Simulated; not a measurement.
# Simulated STM of Hf(0001)-(√3×√3)R30°-Cl, fcc site

What would an STM show on Hf(0001)-(√3×√3)R30°-Cl, fcc site at several biases?

Calculated with an electronic-structure code; plane-wave DFT, LDA, built-in PAW, in the first sound run; inputs show where later runs differ.

Most raw output is cut from this account.

### 1. The structure

The cell holds 13 atoms: 12 Hf and 1 Cl. Cell: a = 5.543 Å, b = 5.543 Å, c = 26.731 Å, α = 90.0°, β = 90.0°, γ = 60.0°. Vacuum lies along c.

### 2. Relaxing the slab

The structure is relaxed first, because levels and dipoles at a surface follow the positions of the outer atoms.

Contents of input.yaml:

```yaml
crystal:
  lattice:
    - [5.5425625842, 0.0, 0.0]
    - [2.7712812921, 4.8, 0.0]
    - [0.0, 0.0, 26.7305330047]
  atoms:
    - { symbol: Hf, position: [0.0, 0.33333333, 0.3179884216] }
    - { symbol: Hf, position: [0.33333333, 0.66666667, 0.3179884216] }
    - { symbol: Hf, position: [0.66666667, 0.0, 0.3179884216] }
    - { symbol: Hf, position: [0.0, 0.0, 0.4126816326] }
    - { symbol: Hf, position: [0.33333333, 0.33333333, 0.4126816326] }
    - { symbol: Hf, position: [0.66666667, 0.66666667, 0.4126816326] }
    - { symbol: Hf, position: [0.0, 0.33333333, 0.5073748435] }
    - { symbol: Hf, position: [0.33333333, 0.66666667, 0.5073748435] }
    - { symbol: Hf, position: [0.66666667, 0.0, 0.5073748435] }
    - { symbol: Hf, position: [0.0, 0.0, 0.6020680544] }
    - { symbol: Hf, position: [0.33333333, 0.33333333, 0.6020680544] }
    - { symbol: Hf, position: [0.66666667, 0.66666667, 0.6020680544] }
    - { symbol: Cl, position: [0.3333333333, 1.0, 0.6820115784] }
kpoints:
  mp_grid: { grid: [6, 6, 1] }
hamiltonian:
  xc: lda
scf:
  occupations: { method: fermi_dirac, width: 0.1 }
  convergence: { dr2_threshold: 1.0e-08 }
efield:
  axis: 3
  dipole_correction: true
  ramp_position: 0.97
  ramp_width: 0.06
relax:
  f_tol: 0.015
  max_steps: 90
  constraints: [{ sites: [0, 1, 2, 3, 4, 5] }]
output:
  write_potential: true
  write_density: true
  volumetric_format: npy
```

The run is started by

```bash
dft run input.yaml --threads 4 --pin off --max-ram 6144MiB --backend cpu --events-out ev --progress --plain --runs-dir out
```

Run time: 3.1 min. Hardware: 4 threads of Arm Neoverse V2, shared host; peak memory 2.9 GiB.

This run has no spin polarisation although its electron count is odd.

Step by step:

| step | energy less that of the first step (eV) | largest force component (eV/Å) |
| --- | --- | --- |
| 1 | 0.0000 | 1.7762 |
| 2 | -0.4716 | 1.3601 |
| 3 | -0.6975 | 0.6706 |
| 4 | -0.8177 | 0.1644 |
| 5 | -0.8312 | 0.2425 |
| 6 | -0.8383 | 0.0090 |

The run keeps the 6 symmetry operations that it works with, so distortions that break them were not tested.

The atoms that moved most (Å):

| atom | dx | dy | dz | length |
| --- | --- | --- | --- | --- |
| Cl13 | 0.000 | 0.000 | -0.688 | 0.688 |
| Hf11 | 0.036 | 0.062 | -0.254 | 0.263 |
| Hf12 | 0.036 | -0.062 | -0.254 | 0.263 |
| Hf10 | -0.072 | 0.000 | -0.254 | 0.263 |
| Hf9 | -0.026 | 0.000 | -0.027 | 0.037 |
| Hf8 | 0.013 | 0.023 | -0.027 | 0.037 |
| Hf7 | 0.013 | -0.023 | -0.027 | 0.037 |

This step gave:

```
energy at zero smearing        : -186762.8429 eV
work function, upper face      : 4.154 eV
work function, lower face      : 4.565 eV
dipole along the normal        : 0.06038 e·Å
step between the vacuum levels : -0.4107 eV
```

The relaxation took 6 steps and lowered the energy by 0.84 eV; the largest force on the free atoms ends at 0.0090 eV/Å.

The work function of the upper face is 4.15 eV.

### 3. Band densities for the images

This step: plane-wave DFT, LDA, built-in PAW; Tersoff-Hamann images.

In the Tersoff-Hamann model the current follows the density of the states between the Fermi level and the bias, at the tip's place. That density is a faint tail, so the mesh is dense, empty bands are added and converged tightly, and narrow windows give the spectrum.

Contents of input.yaml:

```yaml
crystal:
  lattice:
    - [5.5425625842, 0.0, 0.0]
    - [2.7712812921, 4.8, 0.0]
    - [0.0, 0.0, 26.7305330047]
  atoms:
    - { symbol: Hf, position: [0.0, 0.3333333333, 0.3179884216] }
    - { symbol: Hf, position: [0.3333333333, 0.6666666667, 0.3179884216] }
    - { symbol: Hf, position: [0.6666666667, 0.0, 0.3179884216] }
    - { symbol: Hf, position: [1.7e-09, 0.0, 0.4126816326] }
    - { symbol: Hf, position: [0.3333333333, 0.3333333317, 0.4126816326] }
    - { symbol: Hf, position: [0.666666665, 0.6666666683, 0.4126816326] }
    - { symbol: Hf, position: [0.0046887648, 0.3286445685, 0.5063673291] }
    - { symbol: Hf, position: [0.3333333333, 0.6713554315, 0.5063673291] }
    - { symbol: Hf, position: [0.6619779018, 0.0, 0.5063673291] }
    - { symbol: Hf, position: [-0.012923705, 0.0, 0.5925842384] }
    - { symbol: Hf, position: [0.3333333333, 0.3462570384, 0.5925842384] }
    - { symbol: Hf, position: [0.6795903717, 0.6537429616, 0.5925842384] }
    - { symbol: Cl, position: [0.3333333333, 1.0, 0.6562550161] }
kpoints:
  mp_grid: { grid: [12, 12, 1] }
hamiltonian:
  xc: lda
scf:
  occupations: { method: fermi_dirac, width: 0.05 }
  convergence: { dr2_threshold: 1.0e-09 }
  n_extra_bands: 26
efield:
  axis: 3
  dipole_correction: true
  ramp_position: 0.97
  ramp_width: 0.06
output:
  band_densities:
    - { e_range: [-0.1, 0] }
    - { e_range: [-0.5, 0] }
    - { e_range: [-1.0, 0] }
    - { e_range: [0, 0.1] }
    - { e_range: [0, 0.5] }
    - { e_range: [0, 1.0] }
    - { e_range: [-2.0, -1.8] }
    - { e_range: [-1.8, -1.6] }
    - { e_range: [-1.6, -1.4] }
    - { e_range: [-1.4, -1.2] }
    - { e_range: [-1.2, -1.0] }
    - { e_range: [-1.0, -0.8] }
    - { e_range: [-0.8, -0.6] }
    - { e_range: [-0.6, -0.4] }
    - { e_range: [-0.4, -0.2] }
    - { e_range: [-0.2, 0.0] }
    - { e_range: [0.0, 0.2] }
    - { e_range: [0.2, 0.4] }
    - { e_range: [0.4, 0.6] }
    - { e_range: [0.6, 0.8] }
    - { e_range: [0.8, 1.0] }
    - { e_range: [1.0, 1.2] }
    - { e_range: [1.2, 1.4] }
    - { e_range: [1.4, 1.6] }
    - { e_range: [1.6, 1.8] }
    - { e_range: [1.8, 2.0] }
  band_residual_tolerance: 0.0001
  dos: { projected: true, e_range: [-5, 4] }
  write_potential: true
  write_density: true
  volumetric_format: npy
```

Elapsed: 3.8 min, on 4 threads; peak memory 4.4 GiB.

This step gave:

| Item | Value |
| --- | --- |
| energy at zero smearing | -186762.8228 eV |
| work function, upper face | 4.148 eV |
| work function, lower face | 4.583 eV |
| dipole along the normal | 0.06404 e·Å |
| decay constant at -0.1 V | 1.183 Å⁻¹ |
| decay constant at -0.5 V | 1.179 Å⁻¹ |
| decay constant at -1 V | 1.203 Å⁻¹ |
| decay constant at +0.1 V | 1.149 Å⁻¹ |
| decay constant at +0.5 V | 1.109 Å⁻¹ |
| decay constant at +1 V | 1.075 Å⁻¹ |
| step between the vacuum levels | -0.4355 eV |

Tip height over the top atom over a1 and a2. Constant current at the density 6.203e-05 e/Å^3, sample bias +0.5 V.

Values in Å, 12 rows by 16 columns, each cell a mean:
```
2.55 2.46 2.34 2.24 2.21 2.25 2.26 2.24 2.17 2.17 2.27 2.41 2.53 2.58 2.61 2.60
2.60 2.54 2.44 2.31 2.17 2.14 2.18 2.22 2.23 2.25 2.32 2.42 2.53 2.59 2.63 2.63
2.65 2.61 2.54 2.44 2.28 2.17 2.15 2.20 2.28 2.33 2.39 2.46 2.55 2.60 2.64 2.66
2.68 2.66 2.63 2.57 2.47 2.39 2.33 2.33 2.38 2.43 2.47 2.52 2.57 2.61 2.65 2.67
2.67 2.67 2.65 2.62 2.57 2.53 2.49 2.48 2.49 2.52 2.54 2.56 2.59 2.61 2.63 2.66
2.62 2.63 2.63 2.63 2.61 2.59 2.58 2.58 2.59 2.60 2.61 2.61 2.61 2.60 2.61 2.61
2.53 2.53 2.55 2.56 2.58 2.59 2.60 2.62 2.64 2.66 2.66 2.66 2.63 2.60 2.57 2.54
2.42 2.39 2.40 2.44 2.48 2.52 2.56 2.59 2.63 2.66 2.68 2.68 2.65 2.61 2.56 2.49
2.34 2.24 2.21 2.25 2.33 2.39 2.45 2.51 2.57 2.62 2.66 2.67 2.66 2.63 2.56 2.47
2.35 2.21 2.12 2.14 2.21 2.25 2.28 2.33 2.43 2.51 2.58 2.63 2.65 2.63 2.58 2.50
2.42 2.29 2.19 2.19 2.23 2.25 2.23 2.20 2.24 2.36 2.47 2.56 2.61 2.62 2.59 2.53
2.48 2.37 2.27 2.23 2.26 2.29 2.26 2.19 2.12 2.19 2.34 2.47 2.56 2.60 2.60 2.57
```
Columns: a1 from 0 to 0.95; rows upwards: a2 from 0 to 0.95.

Tip height over the top atom over a1 and a2. Constant current at the density 1.006e-04 e/Å^3, sample bias +1 V.

Ten even steps from '_' (2.15 Å) to '@' (2.66 Å):
```
##**++--::::::::::::..__..--++##%%%%%%%%
%%##++==::....::::::....::--++**##%%%%%%
%%%%**++--..____..::::::--==++**%%%%@@@@
@@%%##**==::______..::--==++**##%%%%@@@@
@@@@%%##++==::__..::--==++++**##%%@@@@@@
@@@@@@%%##++==--::--==++++**####%%@@@@@@
@@@@@@@@%%##**++====++****####%%%%@@@@@@
@@@@@@@@%%%%##********######%%%%%%@@@@@@
@@@@@@@@@@%%%%##########%%%%%%%%%%%%%%@@
%%%%%%@@@@%%%%%%%%%%%%%%%%@@@@%%%%%%%%%%
######%%%%%%%%%%%%%%@@@@@@@@@@@@%%%%####
******######%%%%%%@@@@@@@@@@@@@@%%%%##**
++====++****####%%%%@@@@@@@@@@@@@@%%##**
==--::--==++++**####%%@@@@@@@@@@@@%%##++
==::__..::--==++++**##%%@@@@@@@@@@%%##++
==::______..::--==++**##%%%%@@@@@@%%##**
++--..____..::::::--==++**%%%%@@@@%%%%**
++==::....::::::....::--++**##%%%%%%%%##
**++--::::::::::::..__..--++##%%%%%%%%##
##++==::::::::--::..____..==**##%%%%%%%%
```
Columns: a1 from 0 to 0.95; rows upwards: a2 from 0 to 0.95.

Tip height over the top atom over a1 and a2. Constant current at the density 1.160e-05 e/Å^3, sample bias -0.1 V.

Values in Å, 12 rows by 16 columns, each cell a mean:
```
2.56 2.47 2.35 2.22 2.12 2.12 2.14 2.13 2.09 2.12 2.25 2.40 2.53 2.59 2.62 2.61
2.62 2.55 2.45 2.30 2.12 2.04 2.08 2.15 2.20 2.24 2.32 2.42 2.53 2.60 2.64 2.65
2.67 2.63 2.55 2.44 2.26 2.12 2.09 2.17 2.27 2.34 2.40 2.47 2.56 2.62 2.66 2.68
2.70 2.68 2.64 2.57 2.47 2.37 2.31 2.32 2.38 2.44 2.49 2.53 2.58 2.63 2.66 2.69
2.69 2.68 2.67 2.63 2.57 2.52 2.49 2.48 2.50 2.53 2.55 2.58 2.60 2.62 2.65 2.67
2.64 2.65 2.65 2.64 2.62 2.60 2.59 2.58 2.60 2.61 2.62 2.62 2.62 2.61 2.61 2.62
2.53 2.54 2.56 2.57 2.59 2.60 2.61 2.63 2.65 2.67 2.68 2.67 2.64 2.61 2.57 2.54
2.41 2.38 2.40 2.44 2.49 2.53 2.57 2.60 2.65 2.68 2.69 2.69 2.67 2.62 2.56 2.48
2.32 2.21 2.18 2.24 2.34 2.40 2.46 2.52 2.59 2.64 2.67 2.69 2.68 2.64 2.57 2.47
2.35 2.18 2.04 2.05 2.15 2.22 2.28 2.34 2.43 2.52 2.59 2.64 2.66 2.64 2.59 2.51
2.43 2.28 2.15 2.09 2.12 2.15 2.15 2.15 2.22 2.34 2.47 2.56 2.62 2.63 2.60 2.54
2.49 2.38 2.26 2.17 2.14 2.15 2.13 2.08 2.03 2.14 2.32 2.46 2.56 2.60 2.61 2.57
```
Columns: a1 from 0 to 0.95; rows upwards: a2 from 0 to 0.95.

Tip height over the top atom over a1 and a2. Constant current at the density 4.539e-05 e/Å^3, sample bias -0.5 V.

Ten even steps from '0' (2.06 Å) to '9' (2.70 Å):
```
76421223321014678888
87531112221113578888
87652101122224578899
98764200012234678999
99876421112345678999
99987643333456678999
99998765555566788999
99999877666777788999
99999888777888888899
88888888888888888888
77888888899999998887
66677778899999999877
55555667889999999876
43333456678999999876
42111234567899999876
42000122346789999876
52101122224578899876
53111222111357888887
64212233210146788887
65322233310024678887
```
Columns: a1 from 0 to 0.95; rows upwards: a2 from 0 to 0.95.

Density over a1 and a2. Constant height 4 Å over the top atom, sample bias +1 V.

Values in units of 1e-6 e/Å³, 12 rows by 16 columns, each cell a mean:
```
4.1 3.6 3.1 2.7 2.3 2.1 2.1 2.2 2.4 2.7 3.2 3.6 4.1 4.4 4.5 4.4
4.4 4.0 3.6 3.1 2.7 2.4 2.3 2.3 2.5 2.8 3.2 3.6 4.0 4.4 4.6 4.6
4.7 4.5 4.1 3.7 3.2 2.9 2.7 2.7 2.8 3.0 3.3 3.7 4.1 4.4 4.7 4.8
4.9 4.8 4.6 4.2 3.9 3.6 3.4 3.3 3.3 3.5 3.7 3.9 4.2 4.5 4.7 4.9
4.8 4.8 4.7 4.6 4.3 4.1 3.9 3.9 3.9 3.9 4.0 4.2 4.3 4.5 4.6 4.7
4.6 4.6 4.6 4.6 4.5 4.4 4.4 4.3 4.4 4.4 4.4 4.5 4.5 4.5 4.5 4.5
4.1 4.1 4.1 4.2 4.3 4.3 4.4 4.5 4.7 4.7 4.8 4.7 4.6 4.5 4.3 4.2
3.7 3.5 3.5 3.6 3.7 3.9 4.1 4.3 4.6 4.8 4.9 4.9 4.7 4.5 4.2 3.9
3.4 3.1 3.0 3.0 3.1 3.3 3.6 3.9 4.2 4.5 4.8 4.9 4.8 4.6 4.2 3.8
3.3 2.9 2.6 2.5 2.5 2.6 2.8 3.1 3.6 4.0 4.3 4.6 4.7 4.6 4.3 3.9
3.5 3.0 2.6 2.3 2.1 2.2 2.3 2.6 3.0 3.4 3.8 4.2 4.5 4.5 4.3 4.0
3.7 3.2 2.7 2.3 2.1 2.0 2.0 2.2 2.6 3.0 3.4 3.9 4.3 4.4 4.4 4.2
```
Columns: a1 from 0 to 0.95; rows upwards: a2 from 0 to 0.95.

Local density of states 4 A over the top atom against energy, zero at the Fermi level; values in e/(Å³ eV):

| energy (eV) | mean over the cell | over Cl (atom 13) | over Hf (atom 10) |
| --- | --- | --- | --- |
| -1.90 | 1.7e-7 | 5.7e-7 | 1.5e-7 |
| -1.70 | 3.0e-8 | 7.4e-8 | 2.7e-8 |
| -1.50 | 2.7e-7 | 9.6e-7 | 2.2e-7 |
| -1.30 | 2.0e-7 | 4.8e-7 | 1.9e-7 |
| -1.10 | 2.5e-7 | 2.7e-7 | 2.4e-7 |
| -0.90 | 6.2e-7 | 6.1e-7 | 5.6e-7 |
| -0.70 | 8.3e-7 | 8.7e-7 | 8.1e-7 |
| -0.50 | 1.5e-6 | 4.2e-7 | 1.5e-6 |
| -0.30 | 2.5e-6 | 7.8e-7 | 2.5e-6 |
| -0.10 | 3.0e-6 | 7.4e-7 | 3.0e-6 |
| -0.05 | 3.3e-6 | 7.5e-7 | 3.3e-6 |
| 0.05 | 9.3e-6 | 5.0e-6 | 9.5e-6 |
| 0.10 | 5.4e-6 | 2.8e-6 | 5.5e-6 |
| 0.30 | 3.0e-6 | 1.2e-6 | 3.0e-6 |
| 0.50 | 4.4e-6 | 2.0e-6 | 4.3e-6 |
| 0.70 | 2.1e-6 | 1.5e-6 | 2.1e-6 |
| 0.90 | 4.1e-6 | 2.3e-6 | 4.4e-6 |
| 1.10 | 6.3e-6 | 4.7e-6 | 6.8e-6 |
| 1.30 | 1.6e-5 | 1.5e-5 | 1.7e-5 |
| 1.50 | 1.1e-5 | 1.0e-5 | 1.1e-5 |
| 1.70 | 8.6e-6 | 5.3e-6 | 8.7e-6 |
| 1.90 | 1.3e-5 | 7.1e-6 | 1.4e-5 |

States from -0.1 to 0 eV. Table of planar mean of the window's density by height over the top atom:

| height over the top atom (Å) | planar mean of the window's density (e/Å³) |
| --- | --- |
| 1.50 | 1.3e-4 |
| 1.75 | 6.9e-5 |
| 2.00 | 3.8e-5 |
| 2.25 | 2.1e-5 |
| 2.50 | 1.2e-5 |
| 2.75 | 6.4e-6 |
| 3.00 | 3.5e-6 |
| 3.25 | 1.9e-6 |
| 3.50 | 1.1e-6 |
| 3.75 | 5.9e-7 |
| 4.00 | 3.3e-7 |
| 4.25 | 1.8e-7 |
| 4.50 | 1.0e-7 |
| 4.75 | 5.6e-8 |
| 5.00 | 3.1e-8 |
| 5.25 | 1.7e-8 |
| 5.50 | 9.7e-9 |
| 5.75 | 5.4e-9 |
| 6.00 | 3.0e-9 |
| 6.25 | 1.7e-9 |
| 6.50 | 9.1e-10 |
| 6.75 | 4.8e-10 |
| 7.00 | 2.5e-10 |
| 7.25 | 1.3e-10 |

Projected DOS per atom over height of the atomic layer and energy from the Fermi level. Layers: Hf3 Hf3 Hf3 Hf3 Cl from below.

Ten even steps from '0' (0.06 states/eV) to '9' (2.39 states/eV), each cell a mean:
```
53240
43340
33220
65440
24660
66790
64340
95330
84350
52240
56450
55650
43330
12210
23540
33330
12210
12310
11100
01000
00000
00000
```
Columns: height of the atomic layer (Å) from 8.5 to 17.5 (not evenly spaced); rows upwards: energy from the Fermi level (eV) from -4.97 to 3.15.

Band density in the ca plane at fractional y = 0.000, with atoms of Hf and Cl within 0.2 Å of it.

Ten steps, logarithmic in the rise over the least value, from '0' (0.00 × 1e-2 Å⁻³) to '9' (2.56 × 1e-2 Å⁻³), each cell a mean:
```
87777888777776445667866654321000000000000000
88766678877776556667776654321000000000000000
98755457777776666667777654321000000000000000
99754456777777776667777654321000000000000000
98754456777667886567776653210000000000000000
99765456777667886566766542110000000000000000
98755556666676776556665421100000000000000000
86555556666665555555554322210000000000000000
76555555555554444444432234431000000000000000
76555555544444433344322235542000000000000000
76555565554454433344432356541000000000000000
76555666555665444455543466531000000000000000
77666776667776544567764455421000000000000000
87767887677776534578886544321000000000000000
87777887777776434577876544321000000000000000
```
Columns run along c (16.0 Å, from fractional 0.33 to 0.92 of the cell), rows up along a (5.5 Å). Atoms in or near the plane, at fractional coordinates: Hf at (0.41, 0.00), Hf at (0.51, 0.66), Hf at (0.59, 0.99), Cl at (0.66, 0.33).

Band density in the ca plane at fractional y = 0.000, with atoms of Hf and Cl within 0.2 Å of it.

Values in Å⁻³, 8 rows by 16 columns, each cell a mean:
```
0.036 0.028 0.033 0.028 0.023 0.012 0.020 0.035 0.021 0.006 0.001 0.000 0.000 0.000 0.000 0.000
0.054 0.015 0.020 0.024 0.027 0.020 0.021 0.028 0.021 0.006 0.001 0.000 0.000 0.000 0.000 0.000
0.050 0.014 0.016 0.022 0.023 0.035 0.018 0.022 0.014 0.004 0.000 0.000 0.000 0.000 0.000 0.000
0.040 0.012 0.015 0.017 0.019 0.028 0.015 0.017 0.006 0.001 0.000 0.000 0.000 0.000 0.000 0.000
0.018 0.010 0.012 0.008 0.008 0.010 0.009 0.008 0.003 0.009 0.002 0.000 0.000 0.000 0.000 0.000
0.016 0.010 0.011 0.007 0.006 0.008 0.008 0.005 0.006 0.017 0.002 0.000 0.000 0.000 0.000 0.000
0.025 0.017 0.023 0.014 0.018 0.012 0.016 0.020 0.009 0.008 0.001 0.000 0.000 0.000 0.000 0.000
0.034 0.032 0.039 0.034 0.025 0.012 0.026 0.041 0.015 0.004 0.001 0.000 0.000 0.000 0.000 0.000
```
Columns run along c (16.0 Å, from fractional 0.33 to 0.92 of the cell), rows up along a (5.5 Å). Atoms in or near the plane, at fractional coordinates: Hf at (0.41, 0.00), Hf at (0.51, 0.66), Hf at (0.59, 0.99), Cl at (0.66, 0.33).

Band density in the ca plane at fractional y = 0.000, with atoms of Hf and Cl within 0.2 Å of it.

Values in Å⁻³, 8 rows by 16 columns, each cell a mean:
```
0.06 0.07 0.08 0.07 0.06 0.06 0.06 0.09 0.06 0.01 0.00 0.00 0.00 0.00 0.00 0.00
0.10 0.06 0.08 0.06 0.06 0.06 0.06 0.07 0.04 0.01 0.00 0.00 0.00 0.00 0.00 0.00
0.10 0.08 0.08 0.06 0.07 0.09 0.06 0.06 0.03 0.01 0.00 0.00 0.00 0.00 0.00 0.00
0.07 0.05 0.06 0.05 0.07 0.08 0.04 0.04 0.01 0.00 0.00 0.00 0.00 0.00 0.00 0.00
0.03 0.03 0.03 0.03 0.03 0.03 0.03 0.02 0.01 0.02 0.00 0.00 0.00 0.00 0.00 0.00
0.03 0.02 0.02 0.02 0.02 0.03 0.02 0.01 0.02 0.03 0.00 0.00 0.00 0.00 0.00 0.00
0.04 0.03 0.07 0.04 0.05 0.05 0.05 0.05 0.02 0.01 0.00 0.00 0.00 0.00 0.00 0.00
0.06 0.07 0.11 0.08 0.07 0.07 0.08 0.10 0.04 0.01 0.00 0.00 0.00 0.00 0.00 0.00
```
Columns run along c (16.0 Å, from fractional 0.33 to 0.92 of the cell), rows up along a (5.5 Å). Atoms in or near the plane, at fractional coordinates: Hf at (0.41, 0.00), Hf at (0.51, 0.66), Hf at (0.59, 0.99), Cl at (0.66, 0.33).

By hand: a state at energy E under a flat barrier decays with κ = 0.512 √(barrier in eV) Å⁻¹. For the window at +0.1 V the mean barrier is 4.15 − (+0.05) = 4.10 eV, so κ = 1.04 Å⁻¹ for states at the zone centre; the fit gives 1.15 Å⁻¹. It is larger, as for states with momentum along the surface, which decay faster.

Over the biases and setpoints the corrugation runs from 0.42 to 0.90 Å.

[end of part 1 of 2]

[Logs are printed without paths, hosts, clocks, repeated set-up lines and the standing remarks that a program may print on its own settings, such as how far it seeks lower states.]

[Hosts, paths, dates, database ids (printed as entryN), source tags and the programs' standing remarks are cut or masked in the printed files.]
